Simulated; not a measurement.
## BiHSe (built on the sites of a database entry of YHSe), mode at Γ of 67.0i cm⁻¹, pattern of space group no. 156: energy from the parent against largest atomic shift, fitted and tested on a withheld row

System: BiHSe (built on the sites of a database entry of YHSe), mode at Γ of 67.0i cm⁻¹, pattern of space group no. 156, 1 Bi, 1 H and 1 Se in the cell. Cell as run: a = 3.906, b = 3.906, c = 4.054 Å, angles 90.0, 90.0, 120.0°, 3 atoms. From the study “BiHSe (built on the sites of a database entry of YHSe): following an unstable mode”.

Method: DFT LDA, scalar-relativistic, plane waves, PAW. Settings shared by all rows: cutoff 420 eV, 12×12×10 k-mesh, Methfessel-Paxton occupations, smearing width 0.15 eV. Each path keeps the symmetry of its pattern, so a lower phase may lie along a pattern not tried. The q mesh stands for a supercell only 8.1 Å across, so branches between the solved wavevectors are rough. Spin-orbit coupling is left out, which can matter for the heavy elements here. A phonon run warned that its eigensolver left some bands unconverged in a pass. The starting cell was built on a prototype and not taken from a measurement, so the phase need not exist.

Results; the value marked ? is withheld:

| largest atomic shift (Å) | energy from the parent (meV/atom) |
| --- | --- |
| 0 | 0.00 |
| 0.04 | -0.33 |
| 0.08 | -1.20 |
| 0.14 | ? |
| 0.22 | -2.88 |
| 0.32 | 7.60 |

Fit the rows given and predict the energy from the parent at largest atomic shift = 0.14 Å.

**Law.** Measured from the parent, where it is zero, the energy is expanded in even powers of the amplitude, as for a mode whose two signs are alike. In symbols, E = c2 u² + c4 u⁴ + c6 u⁶, with energy from the parent in meV/atom.

**Fit.** Least squares on 4 rows gives c2 = -209.078, c4 = 3380.61 and c6 = -5996.5.

| largest atomic shift (Å) | computed | fit | computed − fit |
| --- | --- | --- | --- |
| 0.04 | -0.33 | -0.326 | -0.004 |
| 0.08 | -1.20 | -1.201 | 0.001 |
| 0.22 | -2.88 | -2.880 | 0.000 |
| 0.32 | 7.60 | 7.600 | 0.000 |

The quadratic term is negative, so the parent is unstable along this mode; the fit's minimum lies at u = 0.184 Å, 3.44 meV/atom down.

**Prediction.** At largest atomic shift = 0.14 Å the law predicts -2.844 meV/atom. The computed value is -2.79 meV/atom, 0.054 above the prediction (1.9 % of it). The row lies between fitted rows, so this is an interpolation.

Measured cost of this study's runs, whether or not they are used above (LDA, BiHSe, 3 atoms, cutoff 420 eV), all on 4 threads of Arm Neoverse V2, shared host:

| run | k-mesh | q-mesh | runs | wall time |
| --- | --- | --- | --- | --- |
| SCF | 6×6×6 | – | 1 | 0.58 s |
| cell relaxation | 9×9×6 | – | 1 | 11 s |
| cell relaxation | 12×12×10 | – | 4 | 11 s to 2.5 min each |
| DFPT phonons | 12×12×10 | – | 1 | 70 s |
| DFPT phonons | 12×12×10 | 3×3×2 | 1 | 9.8 min |
| SCF | 12×12×10 | – | 21 | 2.8 to 14 s each |
| cell relaxation | 10×10×10 | – | 1 | 27 s |
| DFPT phonons | 10×10×10 | – | 1 | 48 s |
| cell relaxation | 10×8×10 | – | 1 | 33 s |
| DFPT phonons | 10×8×10 | – | 1 | 4 min |

[Hosts, paths, dates, database ids (printed as entryN), source tags and the programs' standing remarks are cut or masked in the printed files.]
